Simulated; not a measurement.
# The I–V curve of a Li/BeS/Li junction, part 2 of 5

What current flows through Li/BeS/Li, and is the curve linear and symmetric? Both electrodes are Li bcc(001); the barrier is BeS zinc blende(001) (Be and Be faces). In the first transport cell, after relaxation, the nearest pair of electrode and barrier is Li–Be at 2.36 Å, at a slant, at the lower face and Li–Be at 2.64 Å, at a slant, at the upper one. All share a net of side 3.44 Å, which strains the lower electrode by +0.0 % and the barrier by -0.3 %, against typed lattice constants near PBE's. The first steps treat the bulk electrodes alone.

PBE DFT, plane waves, PAW files (the session's first sound run).

So far: Set-up; Layer spacing of the electrode.

### Step 3. Relaxing the interfaces

System of this step: Li/BeS/Li. The cell holds 15 atoms: 8 Li, 4 Be and 3 S. Cell: a = 3.440 Å, b = 3.440 Å, c = 36.680 Å, α = 90.0°, β = 90.0°, γ = 90.0°. Vacuum lies along c.

Tunnelling depends exponentially on distance, so the interfaces are relaxed first. A short slab in vacuum serves: only the barrier and the layers next to it are taken over, and later cells can add or drop layers in the barrier's middle. The dipole correction removes the field that unlike faces would set up across the vacuum.

The input, input.yaml:

```yaml
crystal:
  lattice:
    - [3.44, 0.0, 0.0]
    - [0.0, 3.44, 0.0]
    - [0.0, 0.0, 36.6795669477]
  atoms:
    - { symbol: Li, position: [0.5, 0.5, 0.2181050832] }
    - { symbol: Li, position: [0.0, 0.0, 0.2649976761] }
    - { symbol: Li, position: [0.5, 0.5, 0.3118902689] }
    - { symbol: Li, position: [0.0, 0.0, 0.3587828618] }
    - { symbol: Be, position: [0.5, 0.0, 0.4000007194] }
    - { symbol: S, position: [0.0, 0.0, 0.433333813] }
    - { symbol: Be, position: [0.0, 0.5, 0.4666669065] }
    - { symbol: S, position: [0.5, 0.5, 0.5] }
    - { symbol: Be, position: [0.5, 0.0, 0.5333330935] }
    - { symbol: S, position: [0.0, 0.0, 0.566666187] }
    - { symbol: Be, position: [0.0, 0.5, 0.5999992806] }
    - { symbol: Li, position: [0.5, 0.5, 0.6412171382] }
    - { symbol: Li, position: [0.0, 0.0, 0.6881097311] }
    - { symbol: Li, position: [0.5, 0.5, 0.7350023239] }
    - { symbol: Li, position: [0.0, 0.0, 0.7818949168] }
kpoints:
  mp_grid: { grid: [8, 8, 1] }
scf:
  occupations: { method: fermi_dirac, width: 0.1 }
  max_iter: 150
hamiltonian:
  xc: pbe
efield:
  axis: 3
  dipole_correction: true
relax:
  f_tol: 0.04
  max_steps: 60
output:
  forces: true
```

Command:

```sh
$ dft run input.yaml --threads 4 --pin off --max-ram 16384MiB --backend cpu --events-out ev --progress --plain --runs-dir out
```

Numbers of over 12 decimals in the logs are rounded to 6 here.

The program printed:

```text
[...]
Crystal: 15 atoms, lattice volume = 434.051 Å³
Basis set: ecut = 420 eV, 8479 PW (Γ), exchange–correlation on 48×48×500 points (8 copies of the dense FFT grid, shifted against one another)
Bands: 40, of which v1, the nominal top of the filled ones, is band 25 counted from 1 (24 counted from 0)
Symmetry: 4 space group operations
[...]
k-points: 25 of 64
[...]
SCF iter   1: F=—  HF=-4717.395248 eV  |F-HF|=—  |Δ(HF+E_count)|=         —  Δρ=3.56e-3  dr2=3.49e0  ethr=1.77e-3  p=-0.007 e·Å  D=-3.04e-3 V/Å  ΔV_dip=0.11 eV  dr2_dipole=1.09e0  V_vac-E_F(+/−)=2.78/2.66 eV  ⟨swp⟩=11.3  Hψ=6393  notcnv=0  defer=36
efield: sawtooth ramp at fractional position 0.9500 (placed from the atoms, in the widest stretch of the axis that holds none; the zero of the levels goes with the place), width 0.1000; the density the first Hamiltonian is built on has a dipole p = -0.007 e·Å; the dipole correction subtracts the counter field D = -3.04e-3 V/Å, which shifts the + side's vacuum level by +0.11 eV against the − side's; the planar-averaged density in the ramp window peaks in size at 8.3e-5 e/Å³
[...]
SCF iter   2: F=—  HF=-4717.291023 eV  |F-HF|=—  |Δ(HF+E_count)|=   1.04e-1  Δρ=1.76e-3  dr2=1.42e-1  ethr=1.77e-3  p=0.001 e·Å  D=5.70e-4 V/Å  ΔV_dip=-0.02 eV  dr2_dipole=5.32e-2  V_vac-E_F(+/−)=3.16/3.18 eV  ⟨swp⟩=2.4  Hψ=1341  notcnv=0  defer=50
[...]
SCF iter   6: F=-4717.286881 eV  HF=-4717.286906 eV  |F-HF|=2.52e-5  |Δ(HF+E_count)|=   1.52e-6  Δρ=3.50e-5  dr2=3.28e-5  ethr=8.00e-8  p=0.003 e·Å  D=1.14e-3 V/Å  ΔV_dip=-0.04 eV  dr2_dipole=4.27e-7  V_vac-E_F(+/−)=3.16/3.20 eV  ⟨swp⟩=3.2  Hψ=3176  notcnv=0
WARN: efield: at this solve's end the planar-averaged density reaches 1.09e-5 e/Å³ inside the ramp window [0.9227, 0.0773] (bound 1e-5 e/Å³); the window's nearer edge stands 5.17 Å from this solve's nearest atom along the axis. Its work functions, free energy, forces, stress, dipole, levels and responses can be off, and this figure does not tell by how much. A short vacuum, a low `basis.ecutwfc` or `basis.ecutrho_ratio` and negative occupations (`scf.occupations.method`) can put density there. See the manual's quickstart, § The vacuum guard
SCF 1 converged in 6 iterations: F = -4717.286881 eV  dr2 = 3.28e-5
[...]
relax step   1: F+E_penalty+E_count = -4717.28688121 eV  Δ(F+E_penalty+E_count) = +0.000e0 eV  max|allowed force component| = 1.187e0 eV/Å  Δτ_max = 0.0000 Å  (6 SCF iters, dr2 threshold 4.00e-5 eV, accepted)
[...]
SCF iter   1: F=—  HF=-4717.602048 eV  |F-HF|=—  |Δ(HF+E_count)|=         —  Δρ=3.25e-3  dr2=4.38e-1  ethr=8.81e-4  p=0.003 e·Å  D=1.14e-3 V/Å  ΔV_dip=-0.04 eV  dr2_dipole=7.33e-4  V_vac-E_F(+/−)=3.14/3.18 eV  ⟨swp⟩=1.0  Hψ=4174  notcnv=0  defer=45
efield: sawtooth ramp at fractional position 0.9500 (handed on by an earlier solve), width 0.1000; the density the first Hamiltonian is built on has a dipole p = 0.003 e·Å; the dipole correction subtracts the counter field D = 1.14e-3 V/Å, which shifts the + side's vacuum level by -0.04 eV against the − side's; the planar-averaged density in the ramp window peaks in size at 1.2e-5 e/Å³
[...]
SCF iter   2: F=—  HF=-4717.562488 eV  |F-HF|=—  |Δ(HF+E_count)|=   3.96e-2  Δρ=1.27e-3  dr2=2.15e-2  ethr=8.76e-4  p=0.004 e·Å  D=1.62e-3 V/Å  ΔV_dip=-0.06 eV  dr2_dipole=2.28e-4  V_vac-E_F(+/−)=3.14/3.20 eV  ⟨swp⟩=2.1  Hψ=1195  notcnv=0  defer=45
[...]
SCF iter   6: F=-4717.564842 eV  HF=-4717.564842 eV  |F-HF|=6.55e-8  |Δ(HF+E_count)|=   2.54e-5  Δρ=2.72e-5  dr2=5.51e-6  ethr=1.76e-7  p=0.004 e·Å  D=1.65e-3 V/Å  ΔV_dip=-0.06 eV  dr2_dipole=1.60e-7  V_vac-E_F(+/−)=3.13/3.19 eV  ⟨swp⟩=3.0  Hψ=3143  notcnv=0
[...]
SCF 2 converged in 6 iterations: F = -4717.564842 eV  dr2 = 5.51e-6
relax step   2: F+E_penalty+E_count = -4717.56484199 eV  Δ(F+E_penalty+E_count) = -2.780e-1 eV  max|allowed force component| = 3.840e-1 eV/Å  Δτ_max = 0.1948 Å  (6 SCF iters, dr2 threshold 8.80e-5 eV, accepted)
[...]
SCF iter   7: F=-4717.640438 eV  HF=-4717.640438 eV  |F-HF|=1.02e-7  |Δ(HF+E_count)|=   1.16e-6  Δρ=1.28e-5  dr2=1.72e-6  ethr=1.84e-8  p=0.007 e·Å  D=2.84e-3 V/Å  ΔV_dip=-0.10 eV  dr2_dipole=2.13e-9  V_vac-E_F(+/−)=3.07/3.17 eV  ⟨swp⟩=4.0  Hψ=2597  notcnv=0
[...]
SCF 3 converged in 7 iterations: F = -4717.640438 eV  dr2 = 1.72e-6
relax step   3: F+E_penalty+E_count = -4717.64043826 eV  Δ(F+E_penalty+E_count) = -7.560e-2 eV  max|allowed force component| = 9.462e-2 eV/Å  Δτ_max = 0.1487 Å  (7 SCF iters, dr2 threshold 9.21e-6 eV, accepted)
[...]
relax step   4: F+E_penalty+E_count = -4717.64828712 eV  Δ(F+E_penalty+E_count) = -7.849e-3 eV  max|allowed force component| = 1.093e-1 eV/Å  Δτ_max = 0.0886 Å  (8 SCF iters, accepted)
SCF iter   1: F=—  HF=-4717.657760 eV  |F-HF|=—  |Δ(HF+E_count)|=         —  Δρ=1.18e-3  dr2=9.68e-2  ethr=1.16e-3  p=0.008 e·Å  D=3.22e-3 V/Å  ΔV_dip=-0.12 eV  dr2_dipole=8.39e-3  V_vac-E_F(+/−)=3.05/3.17 eV  ⟨swp⟩=3.3  Hψ=2340  notcnv=0  defer=64
[...]
SCF iter   8: F=-4717.652531 eV  HF=-4717.652531 eV  |F-HF|=6.91e-11  |Δ(HF+E_count)|=   5.65e-8  Δρ=1.22e-6  dr2=1.55e-8  ethr=2.00e-10  p=0.008 e·Å  D=3.48e-3 V/Å  ΔV_dip=-0.13 eV  dr2_dipole=2.57e-9  V_vac-E_F(+/−)=3.03/3.16 eV  ⟨swp⟩=4.0  Hψ=2652  notcnv=0
[...]
SCF 5 converged in 8 iterations: F = -4717.652531 eV  dr2 = 1.55e-8
relax step   5: F+E_penalty+E_count = -4717.65253093 eV  Δ(F+E_penalty+E_count) = -4.244e-3 eV  max|allowed force component| = 1.862e-2 eV/Å  Δτ_max = 0.0505 Å  (8 SCF iters, accepted)
SCF converged after 8 iterations
Free energy (F): -4717.652531 eV
[...]
Internal energy: -4717.487531 eV  (E = F + TS)
E sigma→0 (E₀):  -4717.570031 eV
Entropy (-TS):   -0.165000 eV (-11.000 meV/atom)
Fermi energy:    0.798931 eV
Dipole field:    D = 0.003430 V/Å  (p = 0.008228 e·Å, saw-weighted, corrected)
Work function:   Φ+ = 3.0322 eV   Φ− = 3.1582 eV
Levels:          The Fermi level and band energies are counted from a zero that moves with the ramp; work functions are not
Vacuum region:   at the solve's end the planar-averaged density reaches 1.55e-5 e/Å³ inside the ramp window [0.9227, 0.0773] (bound 1e-5 e/Å³)
[...]
--- Forces (eV/Å), atoms counted from 1 ---
  atom   1  Li     0.00000000     0.00000000     0.00348090
  atom   2  Li     0.00000000     0.00000000    -0.00399380
  atom   3  Li     0.00000000     0.00000000     0.00402614
  atom   4  Li     0.00000000     0.00000000    -0.00673138
  atom   5  Be     0.00000000     0.00000000    -0.01499165
  atom   6  S      0.00000000     0.00000000     0.01000320
  atom   7  Be     0.00000000     0.00000000    -0.00020511
  atom   8  S      0.00000000     0.00000000    -0.00113114
  atom   9  Be     0.00000000     0.00000000    -0.00766481
  atom  10  S      0.00000000     0.00000000     0.01862003
  atom  11  Be     0.00000000     0.00000000    -0.01049961
  atom  12  Li     0.00000000     0.00000000    -0.00254376
  atom  13  Li     0.00000000     0.00000000     0.00780034
  atom  14  Li     0.00000000     0.00000000     0.00050013
  atom  15  Li     0.00000000     0.00000000     0.00337559
  max |Σ_I F_I| component: 4.51e-5 eV/Å
--- Relaxed structure (5 steps of the walk, 5 accepted, 0 SCFs on fresh bases) ---
  F+E_penalty+E_count = -4717.65253093 eV   max|allowed force component| = 1.862e-2 eV/Å
  atoms:
    - { symbol: Li, position: [0.5, 0.5, 0.216738] }
    - { symbol: Li, position: [0.0, 0.0, 0.268233] }
    - { symbol: Li, position: [0.5, 0.5, 0.321003] }
    - { symbol: Li, position: [0.0, 0.0, 0.353640] }
    - { symbol: Be, position: [0.5, 0.0, 0.397562] }
    - { symbol: S, position: [0.0, 0.0, 0.428873] }
    - { symbol: Be, position: [0.0, 0.5, 0.462815] }
    - { symbol: S, position: [0.5, 0.5, 0.495613] }
    - { symbol: Be, position: [0.5, 0.0, 0.529137] }
    - { symbol: S, position: [0.0, 0.0, 0.562365] }
    - { symbol: Be, position: [0.0, 0.5, 0.594568] }
    - { symbol: Li, position: [0.5, 0.5, 0.649121] }
    - { symbol: Li, position: [0.0, 0.0, 0.691989] }
    - { symbol: Li, position: [0.5, 0.5, 0.739322] }
    - { symbol: Li, position: [0.0, 0.0, 0.789021] }
```

Run time: 29 s. Hardware: 4 threads of Arm Neoverse V2, shared host; peak memory 0.96 GiB; 1.9 min of CPU time.

Step by step:

| step | energy less that of the first step (eV) | largest force component (eV/Å) |
| --- | --- | --- |
| 1 | 0.0000 | 1.1866 |
| 2 | -0.2780 | 0.3840 |
| 3 | -0.3536 | 0.0946 |
| 4 | -0.3614 | 0.1093 |
| 5 | -0.3656 | 0.0186 |

The run keeps the 4 symmetry operations that it works with, so distortions that break them were not tested.

The atoms that moved most (Å):

| atom | dx | dy | dz | length |
| --- | --- | --- | --- | --- |
| Li3 | 0.000 | 0.000 | 0.334 | 0.334 |
| Li12 | 0.000 | 0.000 | 0.290 | 0.290 |
| Li15 | 0.000 | 0.000 | 0.261 | 0.261 |
| Be11 | 0.000 | 0.000 | -0.199 | 0.199 |
| Li4 | 0.000 | 0.000 | -0.189 | 0.189 |
| S6 | 0.000 | 0.000 | -0.164 | 0.164 |
| S8 | 0.000 | 0.000 | -0.161 | 0.161 |
| Li14 | 0.000 | 0.000 | 0.158 | 0.158 |

This step gave:

* free energy: -4717.6525 eV
* Fermi energy: 0.7989 eV

The largest force component on a free atom ends at 0.019 eV/Å. At one or more of this run's solves the program warned of density in the dipole ramp over its bound, where dipole, forces and levels can be off.

(Continued in part 3 of 5.)

[Logs are printed without paths, hosts, clocks, repeated set-up lines and the standing remarks that a program may print on its own settings, such as how far it seeks lower states.]

[Hosts, paths, dates, database ids (printed as entryN), source tags and the programs' standing remarks are cut or masked in the printed files.]
